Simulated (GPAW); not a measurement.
## VGe2P4 monolayer in an electric field

Aim: the dipole that a field along the normal induces in VGe2P4 monolayer.

Main program and level: GPAW 26.7.0; GPAW, PAW setups; layer in a repeated cell with vacuum, relaxation of atoms and in-plane cell, in the first sound run; inputs show where later runs differ.

**1. The structure**

The cell holds 7 atoms: 4 P, 2 Ge and 1 V. Cell: a = 3.580 Å, b = 3.580 Å, c = 24.451 Å, α = 90.0°, β = 90.0°, γ = 120.0°. Vacuum lies along c.

**2. Relaxation**

The atoms are relaxed first, since the surface dipole, and with it the work function, follows the positions of the outer layers.

File run.py:

```python
import json
import numpy as np
from ase import Atoms
from ase.filters import FrechetCellFilter
from ase.optimize import BFGS
from gpaw import GPAW, PW

slab = Atoms(
    ['P', 'Ge', 'P', 'V', 'P', 'Ge', 'P'],
    positions=[
        [0.00000, 0.00000, 8.00000],
        [-0.00000, 2.06691, 8.75357],
        [-0.00000, 2.06691, 10.95357],
        [0.00000, 0.00000, 12.22565],
        [-0.00000, 2.06691, 13.49774],
        [-0.00000, 2.06691, 15.69774],
        [0.00000, 0.00000, 16.45130]],
    cell=[[3.58, 0.0, 0.0], [-1.79, 3.10037, 0.0], [0.0, 0.0, 24.4513]],
    pbc=[True, True, True],
    magmoms=[0.0, 0.0, 0.0, 1.0, 0.0, 0.0, 0.0])

slab.calc = GPAW(mode=PW(600), xc='PBE', kpts={'size': (9, 9, 1), 'gamma': True},
                 occupations={'name': 'fermi-dirac', 'width': 0.05}, nbands='200%',
                 convergence={'density': 1e-05}, maxiter=200,
                 symmetry={'tolerance': 1e-3}, txt='slab.txt')
result = {}
# The in-plane cell is free; stress needs a cell that repeats along all three vectors
path = []
opt = BFGS(FrechetCellFilter(slab, mask=[1, 1, 0, 0, 0, 1]), maxstep=0.2)
opt.attach(lambda: path.append((slab.get_potential_energy(), slab.positions.tolist(), slab.get_forces().tolist())))
result['relaxed'] = bool(opt.run(fmax=0.02, steps=45))
result['path'] = path
result['cell'] = slab.cell.tolist()
print('in-plane lattice', slab.cell.cellpar().round(4)[[0, 1, 5]])
energy = slab.get_potential_energy()
fermi = slab.calc.get_fermi_level()
v = slab.calc.get_electrostatic_potential().mean((0, 1)) - fermi
n = slab.calc.get_pseudo_density().mean((0, 1))
L = slab.cell[2, 2]
z = np.arange(len(v)) * L / len(v)
low, high = slab.positions[:, 2].min(), slab.positions[:, 2].max()
below, above = np.interp([low - 5.8, high + 5.8], z, v)
slopes = [np.interp(x, z, np.gradient(v, z)) for x in (low - 5.8, high + 5.8)]
eps = np.array([[slab.calc.get_eigenvalues(k, s) for k in range(len(slab.calc.get_ibz_k_points()))]
                for s in range(slab.calc.get_number_of_spins())]) - fermi
top, bottom = eps[eps < 0].max(), eps[eps > 0].min()
dipole = slab.get_dipole_moment()[2]
print(f'energy {energy:.4f} eV, Fermi level {fermi:.4f} eV, dipole {dipole:.5f} e A')
print(f'potential 5.8 A off the faces, from the Fermi level: lower {below:.4f} eV, upper {above:.4f} eV')
print(f'slope of the potential there: lower {slopes[0]:.5f}, upper {slopes[1]:.5f} eV/A')
print(f'nearest levels on the mesh: {top:.4f} and {bottom:.4f} eV')
print('magnetic moment', round(slab.get_magnetic_moment(), 3))
result.update(energy=energy, fermi=fermi, dipole=dipole, below=below, above=above, slopes=slopes, edges=[top, bottom],
              z=z.tolist(), v=v.tolist(), n=n.tolist(), positions=slab.positions.tolist(),
              forces=slab.get_forces(apply_constraint=False).tolist(), moments=slab.get_magnetic_moments().tolist())
json.dump(result, open('result.json', 'w'))
```

Started as:

```console
$ OMP_NUM_THREADS=1 OPENBLAS_NUM_THREADS=1 python run.py
```

The log of the run:

```text
Step          Energy          fmax
BFGS:    0      -38.387308        3.423849
BFGS:    1      -38.803923        2.866663
BFGS:    2      -39.500317        1.366078
BFGS:    3      -39.552888        1.051478
BFGS:    4      -39.792182        0.765797
BFGS:    5      -39.891904        0.573391
BFGS:    6      -39.937023        0.355922
BFGS:    7      -39.950186        0.356047
BFGS:    8      -39.962887        0.359808
BFGS:    9      -39.971604        0.318305
BFGS:   10      -39.980574        0.316274
BFGS:   11      -39.991370        0.306998
BFGS:   12      -39.998549        0.159353
BFGS:   13      -40.000568        0.036100
BFGS:   14      -40.000816        0.003800
in-plane lattice [  3.5685   3.5685 120.    ]
energy -39.9964 eV, Fermi level 0.2905 eV, dipole 0.00168 e A
potential 5.8 A off the faces, from the Fermi level: lower 5.4324 eV, upper 5.4321 eV
slope of the potential there: lower 0.00001, upper 0.00015 eV/A
nearest levels on the mesh: -0.0721 and 0.0535 eV
magnetic moment 0.852
```

Run time: 56 min. Hardware: 1 thread of Arm Neoverse V2, shared host; peak memory 0.88 GiB.

This step gave:

```
dipole along the normal                    : 0.001675 e·Å
levels nearest the Fermi level on the mesh : -0.07212, 0.05345 eV from the Fermi level
site moments                               : 0.001475, 0.005599, -0.03492, 0.7607, -0.03492, 0.005599, 0.001475 μB
sum of the site moments                    : 0.7050 μB
```

The electrostatic potential energy of an electron (without an applied field's), less the Fermi level, planar mean oscillates, so the rows of the table below give means over windows of 1.75 Å about each position, cut where the curve ends. Its maxima inside the range that stand out by 2 % of the span (Å: eV): 7.9: -9.80, 9.8: 2.18, 11.5: -5.65, 12.9: -5.65, 14.7: 2.18, 16.5: -9.80. Its minima: 7.5: -13.4, 8.5: -14.4, 10.9: -11.9, 12.2: -11.4, 13.5: -11.9, 16.0: -14.4, 16.9: -13.4.

The electrostatic potential energy of an electron (without an applied field's), less the Fermi level, planar mean by z; means over each step:

```csv
z (Å),"electrostatic potential energy of an electron (without an applied field's), less the Fermi level, planar mean (eV)"
0.88,5.43
2.62,5.43
4.38,5.42
6.12,3.25
7.88,-11.5
9.62,-1.50
11.38,-8.73
13.12,-8.55
14.88,-1.71
16.62,-11.3
18.38,3.51
20.12,5.42
21.88,5.43
23.62,5.43
```

Table of pseudo valence density, planar mean by z:

```csv
z (Å),"pseudo valence density, planar mean (e/Å³)"
4.0,9.0e-5
4.5,4.0e-4
5.0,0.00170
5.5,0.00731
6.0,0.0309
6.5,0.113
7.0,0.251
7.5,0.300
8.0,0.439
8.5,0.105
9.0,0.226
9.5,0.138
10.0,0.156
10.5,0.248
11.0,0.292
11.5,0.396
12.0,1.08
12.5,0.963
13.0,0.388
13.5,0.284
14.0,0.242
14.5,0.148
15.0,0.143
15.5,0.225
16.0,0.138
16.5,0.435
17.0,0.291
17.5,0.240
18.0,0.100
18.5,0.0264
19.0,0.00629
19.5,0.00148
20.0,3.5e-4
20.5,8.1e-5
```

Site moment by atom:

```csv
atom,site moment (μB)
P1,0.001
Ge2,0.006
P3,-0.035
V4,0.761
P5,-0.035
Ge6,0.006
P7,0.001
```

The relaxation lowered the energy of the cell by 1.62 eV (energies extrapolated to zero smearing; the optimiser's log prints free energies). The largest force left on a free atom is 0.0038 eV/Å.

**3. The slab's potential**

With the geometry fixed, the planar mean of the potential gives the vacuum level on each side.

This step: GPAW, PAW setups; slab in vacuum (GPAW 26.7.0).

The cell differs from the one that the last finished run ended in (c 24.451 → 25.564 Å).

File run.py:

```python
import json
import numpy as np
from ase import Atoms
from gpaw import GPAW, PW

slab = Atoms(
    ['P', 'Ge', 'P', 'V', 'P', 'Ge', 'P'],
    positions=[
        [-0.00000, -0.00000, 8.00000],
        [-0.00000, 2.06028, 9.09746],
        [-0.00000, 2.06028, 11.46176],
        [0.00000, 0.00000, 12.78174],
        [-0.00000, 2.06028, 14.10173],
        [-0.00000, 2.06028, 16.46603],
        [-0.00000, 0.00000, 17.56349]],
    cell=[[3.56851, 0.0, 0.0], [-1.78425, 3.09042, 0.0], [0.0, 0.0, 25.5635]],
    pbc=[True, True, False],
    magmoms=[0.0, 0.0, 0.0, 1.0, 0.0, 0.0, 0.0])

slab.calc = GPAW(mode=PW(400), xc='PBE', kpts={'size': (9, 9, 1), 'gamma': True},
                 occupations={'name': 'fermi-dirac', 'width': 0.05}, nbands='200%',
                 convergence={'density': 1e-05}, maxiter=200,
                 poissonsolver={'dipolelayer': 'xy'},
                 symmetry={'tolerance': 1e-3}, txt='slab.txt')
result = {}
energy = slab.get_potential_energy()
fermi = slab.calc.get_fermi_level()
v = slab.calc.get_electrostatic_potential().mean((0, 1)) - fermi
n = slab.calc.get_pseudo_density().mean((0, 1))
L = slab.cell[2, 2]
z = np.arange(len(v)) * L / len(v)
low, high = slab.positions[:, 2].min(), slab.positions[:, 2].max()
below, above = np.interp([low - 5.8, high + 5.8], z, v)
slopes = [np.interp(x, z, np.gradient(v, z)) for x in (low - 5.8, high + 5.8)]
eps = np.array([[slab.calc.get_eigenvalues(k, s) for k in range(len(slab.calc.get_ibz_k_points()))]
                for s in range(slab.calc.get_number_of_spins())]) - fermi
top, bottom = eps[eps < 0].max(), eps[eps > 0].min()
dipole = slab.get_dipole_moment()[2]
print(f'energy {energy:.4f} eV, Fermi level {fermi:.4f} eV, dipole {dipole:.5f} e A')
print(f'potential 5.8 A off the faces, from the Fermi level: lower {below:.4f} eV, upper {above:.4f} eV')
print(f'slope of the potential there: lower {slopes[0]:.5f}, upper {slopes[1]:.5f} eV/A')
print(f'nearest levels on the mesh: {top:.4f} and {bottom:.4f} eV')
print('magnetic moment', round(slab.get_magnetic_moment(), 3))
result.update(energy=energy, fermi=fermi, dipole=dipole, below=below, above=above, slopes=slopes, edges=[top, bottom],
              z=z.tolist(), v=v.tolist(), n=n.tolist(), positions=slab.positions.tolist(),
              forces=slab.get_forces(apply_constraint=False).tolist(), moments=slab.get_magnetic_moments().tolist())
json.dump(result, open('result.json', 'w'))
```

The log of the run:

```text
energy -39.9687 eV, Fermi level 0.0419 eV, dipole 0.00142 e A
potential 5.8 A off the faces, from the Fermi level: lower 5.4304 eV, upper 5.4340 eV
slope of the potential there: lower -0.00011, upper 0.00011 eV/A
nearest levels on the mesh: -0.0729 and 0.0542 eV
magnetic moment 0.851
```

It took 2.7 min on 1 thread; peak memory 0.33 GiB.

Numbers from this step:

```
dipole along the normal                    : 0.001416 e·Å
levels nearest the Fermi level on the mesh : -0.07292, 0.05424 eV from the Fermi level
upper work function                        : 5.434 eV
lower work function                        : 5.430 eV
site moments                               : 0.001476, 0.005596, -0.03486, 0.7592, -0.03486, 0.005596, 0.001476 μB
sum of the site moments                    : 0.7036 μB
```

The electrostatic potential energy of an electron (without an applied field's), less the Fermi level, planar mean by z:

```csv
z (Å),"electrostatic potential energy of an electron (without an applied field's), less the Fermi level, planar mean (eV)"
0.0,5.43
0.5,5.43
1.0,5.43
1.5,5.43
2.0,5.43
2.5,5.43
3.0,5.43
3.5,5.43
4.0,5.43
4.5,5.43
5.0,5.42
5.5,5.40
6.0,5.30
6.5,4.88
7.0,3.08
7.5,-3.45
8.0,-13.3
8.5,-9.87
9.0,-14.1
9.5,-7.09
10.0,0.788
10.5,1.84
11.0,-4.01
11.5,-11.8
12.0,-6.05
12.5,-9.16
13.0,-9.99
13.5,-5.76
14.0,-11.4
14.5,-5.32
15.0,1.55
15.5,1.24
16.0,-5.65
16.5,-14.4
17.0,-9.89
17.5,-13.3
18.0,-4.80
18.5,2.62
19.0,4.76
19.5,5.28
20.0,5.40
20.5,5.42
21.0,5.43
21.5,5.43
22.0,5.43
22.5,5.43
23.0,5.43
23.5,5.43
24.0,5.43
24.5,5.43
25.0,5.43
```

The pseudo valence density, planar mean oscillates, so the rows of the table below give means over windows of 1 Å about each position, cut where the curve ends. Its maxima inside the range that stand out by 2 % of the span (Å: e/Å³): 8.5: 0.444, 9.6: 0.235, 12.8: 1.40, 16.0: 0.235, 17.0: 0.444. Its minima: 9.2: 0.0685, 10.2: 0.128, 15.3: 0.128, 16.4: 0.0685.

The pseudo valence density, planar mean by z; means over each step:

```csv
z (Å),"pseudo valence density, planar mean (e/Å³)"
4,2.7e-5
5,4.8e-4
6,0.00904
7,0.113
8,0.316
9,0.236
10,0.164
11,0.226
12,0.467
13,0.925
14,0.310
15,0.171
16,0.169
17,0.336
18,0.229
19,0.0423
20,0.00254
21,1.4e-4
```

The potential is flat to 1.1e-4 eV/Å where it is read, so the vacuum is wide enough.

**4. In a field**

A uniform field along the normal polarises the slab; the atoms stay fixed, so this is the electronic response alone.

run.py, as its differences from that of step 3:

```diff
@@ -4,2 +4,3 @@
 from gpaw import GPAW, PW
+from gpaw.external import ConstantElectricField
 
@@ -23,2 +24,3 @@
                  poissonsolver={'dipolelayer': 'xy'},
+                 external=ConstantElectricField(-0.2, [0, 0, 1]),
                  symmetry={'tolerance': 1e-3}, txt='slab.txt')
```

The log of the run:

```text
energy -39.9829 eV, Fermi level 0.0409 eV, dipole -0.14181 e A
potential 5.8 A off the faces, from the Fermi level: lower 4.2712 eV, upper 6.5982 eV
slope of the potential there: lower -0.00009, upper 0.00013 eV/A
nearest levels on the mesh: -0.0734 and 0.0549 eV
magnetic moment 0.85
```

It took 10 min on 1 thread; peak memory 0.6 GiB.

This step gave:

* dipole along the normal: -0.1418 e·Å
* levels nearest the Fermi level on the mesh: -0.07339, 0.05491 eV from the Fermi level
* site moments: 0.001452, 0.005681, -0.03485, 0.7589, -0.03487, 0.005492, 0.001473 μB
* sum of the site moments: 0.7032 μB
* potential below the slab, the applied field's own ramp left out: 4.271 eV from the Fermi level
* potential above the slab, the applied field's own ramp left out: 6.598 eV from the Fermi level

The electrostatic potential energy of an electron (without an applied field's), less the Fermi level, planar mean oscillates, so the rows of the table below give means over windows of 1.81 Å about each position, cut where the curve ends. Its maxima inside the range that stand out by 2 % of the span (Å: eV): 8.5: -10.6, 10.3: 1.70, 12.1: -5.80, 13.4: -5.55, 15.2: 2.65, 17.0: -8.96, 24.2: 6.60. Its minima: 8.1: -14.2, 9.1: -15.1, 11.5: -12.1, 12.8: -11.5, 14.1: -11.6, 16.5: -13.7, 17.5: -12.4.

Electrostatic potential energy of an electron (without an applied field's), less the Fermi level, planar mean against z; means over each step:

```csv
z (Å),"electrostatic potential energy of an electron (without an applied field's), less the Fermi level, planar mean (eV)"
0.91,4.39
2.71,4.27
4.52,4.27
6.33,3.42
8.14,-10.4
9.95,-3.54
11.76,-8.15
13.57,-8.75
15.38,-1.24
17.20,-10.2
19.00,4.89
20.81,6.59
22.62,6.60
24.43,6.57
```

The dipole is now -0.142 e Å, against 0.0014 in the run without a field.

**5. In a field**

run.py, as its differences from that of step 4:

```diff
@@ -24,3 +24,3 @@
                  poissonsolver={'dipolelayer': 'xy'},
-                 external=ConstantElectricField(-0.2, [0, 0, 1]),
+                 external=ConstantElectricField(-0.1, [0, 0, 1]),
                  symmetry={'tolerance': 1e-3}, txt='slab.txt')
```

The log of the run:

```text
energy -39.9722 eV, Fermi level 0.0416 eV, dipole -0.07086 e A
potential 5.8 A off the faces, from the Fermi level: lower 4.8515 eV, upper 6.0143 eV
slope of the potential there: lower -0.00010, upper 0.00012 eV/A
nearest levels on the mesh: -0.0730 and 0.0545 eV
magnetic moment 0.851
```

Run time: 11 min. Hardware: 1 thread; peak memory 0.6 GiB.

This step gave:

```
dipole along the normal                                         : -0.07086 e·Å
levels nearest the Fermi level on the mesh                      : -0.07303, 0.05445 eV from the Fermi level
site moments                                                    : 0.001466, 0.005639, -0.03486, 0.7591, -0.03486, 0.005546, 0.001478 μB
sum of the site moments                                         : 0.7035 μB
potential below the slab, the applied field's own ramp left out : 4.851 eV from the Fermi level
potential above the slab, the applied field's own ramp left out : 6.014 eV from the Fermi level
```

The electrostatic potential energy of an electron (without an applied field's), less the Fermi level, planar mean by z:

```csv
z (Å),"electrostatic potential energy of an electron (without an applied field's), less the Fermi level, planar mean (eV)"
0.0,5.43
0.5,4.85
1.0,4.85
1.5,4.85
2.0,4.85
2.5,4.85
3.0,4.85
3.5,4.85
4.0,4.85
4.5,4.85
5.0,4.84
5.5,4.82
6.0,4.73
6.5,4.31
7.0,2.54
7.5,-3.95
8.0,-13.7
8.5,-10.3
9.0,-14.5
9.5,-7.41
10.0,0.520
10.5,1.62
11.0,-4.18
11.5,-12.0
12.0,-6.13
12.5,-9.19
13.0,-9.96
13.5,-5.69
14.0,-11.3
14.5,-5.15
15.0,1.76
15.5,1.50
16.0,-5.35
16.5,-14.0
17.0,-9.49
17.5,-12.8
18.0,-4.30
18.5,3.16
19.0,5.33
19.5,5.85
20.0,5.97
20.5,6.00
21.0,6.01
21.5,6.01
22.0,6.01
22.5,6.01
23.0,6.01
23.5,6.01
24.0,6.01
24.5,6.01
25.0,6.01
```

The dipole is now -0.0709 e Å, against 0.0014 in the run without a field.

**6. Field on**

run.py, as its differences from that of step 5:

```diff
@@ -24,3 +24,3 @@
                  poissonsolver={'dipolelayer': 'xy'},
-                 external=ConstantElectricField(-0.1, [0, 0, 1]),
+                 external=ConstantElectricField(-0.05, [0, 0, 1]),
                  symmetry={'tolerance': 1e-3}, txt='slab.txt')
```

The log of the run:

```text
energy -39.9696 eV, Fermi level 0.0417 eV, dipole -0.03544 e A
potential 5.8 A off the faces, from the Fermi level: lower 5.1417 eV, upper 5.7232 eV
slope of the potential there: lower -0.00010, upper 0.00011 eV/A
nearest levels on the mesh: -0.0729 and 0.0544 eV
magnetic moment 0.851
```

Run time: 10 min. Hardware: 1 thread; peak memory 0.6 GiB.

**7. Field on**

run.py, as its differences from that of step 6:

```diff
@@ -24,3 +24,3 @@
                  poissonsolver={'dipolelayer': 'xy'},
-                 external=ConstantElectricField(-0.05, [0, 0, 1]),
+                 external=ConstantElectricField(0.05, [0, 0, 1]),
                  symmetry={'tolerance': 1e-3}, txt='slab.txt')
```

The log of the run:

```text
energy -39.9696 eV, Fermi level 0.0417 eV, dipole 0.03544 e A
potential 5.8 A off the faces, from the Fermi level: lower 5.7232 eV, upper 5.1417 eV
slope of the potential there: lower -0.00011, upper 0.00010 eV/A
nearest levels on the mesh: -0.0729 and 0.0544 eV
magnetic moment 0.851
```

The job ended after 10 min (1 thread; peak memory 0.6 GiB).

**8. Field on**

run.py, as its differences from that of step 7:

```diff
@@ -24,3 +24,3 @@
                  poissonsolver={'dipolelayer': 'xy'},
-                 external=ConstantElectricField(0.05, [0, 0, 1]),
+                 external=ConstantElectricField(0.1, [0, 0, 1]),
                  symmetry={'tolerance': 1e-3}, txt='slab.txt')
```

The log of the run:

```text
energy -39.9722 eV, Fermi level 0.0418 eV, dipole 0.07093 e A
potential 5.8 A off the faces, from the Fermi level: lower 6.0145 eV, upper 4.8507 eV
slope of the potential there: lower -0.00012, upper 0.00010 eV/A
nearest levels on the mesh: -0.0730 and 0.0544 eV
magnetic moment 0.851
```

The job ended after 11 min (1 thread; peak memory 0.6 GiB).

The dipole is now 0.0709 e Å, against 0.0014 in the run without a field.

**9. In a field**

run.py, as its differences from that of step 8:

```diff
@@ -24,3 +24,3 @@
                  poissonsolver={'dipolelayer': 'xy'},
-                 external=ConstantElectricField(0.1, [0, 0, 1]),
+                 external=ConstantElectricField(0.2, [0, 0, 1]),
                  symmetry={'tolerance': 1e-3}, txt='slab.txt')
```

The log of the run:

```text
energy -39.9829 eV, Fermi level 0.0409 eV, dipole 0.14181 e A
potential 5.8 A off the faces, from the Fermi level: lower 6.5982 eV, upper 4.2712 eV
slope of the potential there: lower -0.00013, upper 0.00009 eV/A
nearest levels on the mesh: -0.0734 and 0.0549 eV
magnetic moment 0.85
```

It took 9.9 min on 1 thread; peak memory 0.6 GiB.

The electrostatic potential energy of an electron (without an applied field's), less the Fermi level, planar mean oscillates, so the rows of the table below give means over windows of 1.81 Å about each position, cut where the curve ends. Its maxima inside the range that stand out by 2 % of the span (Å: eV): 1.8: 6.60, 8.5: -8.96, 10.3: 2.65, 12.1: -5.55, 13.4: -5.80, 15.2: 1.70, 17.0: -10.6. Its minima: 8.1: -12.4, 9.1: -13.7, 11.5: -11.6, 12.8: -11.5, 14.1: -12.1, 16.5: -15.1, 17.5: -14.2.

The electrostatic potential energy of an electron (without an applied field's), less the Fermi level, planar mean by z; means over each step:

```csv
z (Å),"electrostatic potential energy of an electron (without an applied field's), less the Fermi level, planar mean (eV)"
0.91,6.48
2.71,6.60
4.52,6.59
6.33,5.67
8.14,-8.60
9.95,-2.45
11.76,-7.75
13.57,-9.06
15.38,-2.25
17.20,-11.9
19.00,2.67
20.81,4.26
22.62,4.27
24.43,4.29
```

The dipole is now 0.142 e Å, against 0.0014 in the run without a field.

(Continued in part 2 of 2.)

[Logs are printed without paths, hosts, clocks, repeated set-up lines and the standing remarks that a program may print on its own settings, such as how far it seeks lower states.]

[Hosts, paths, dates, database ids (printed as entryN), source tags and the programs' standing remarks are cut or masked in the printed files.]
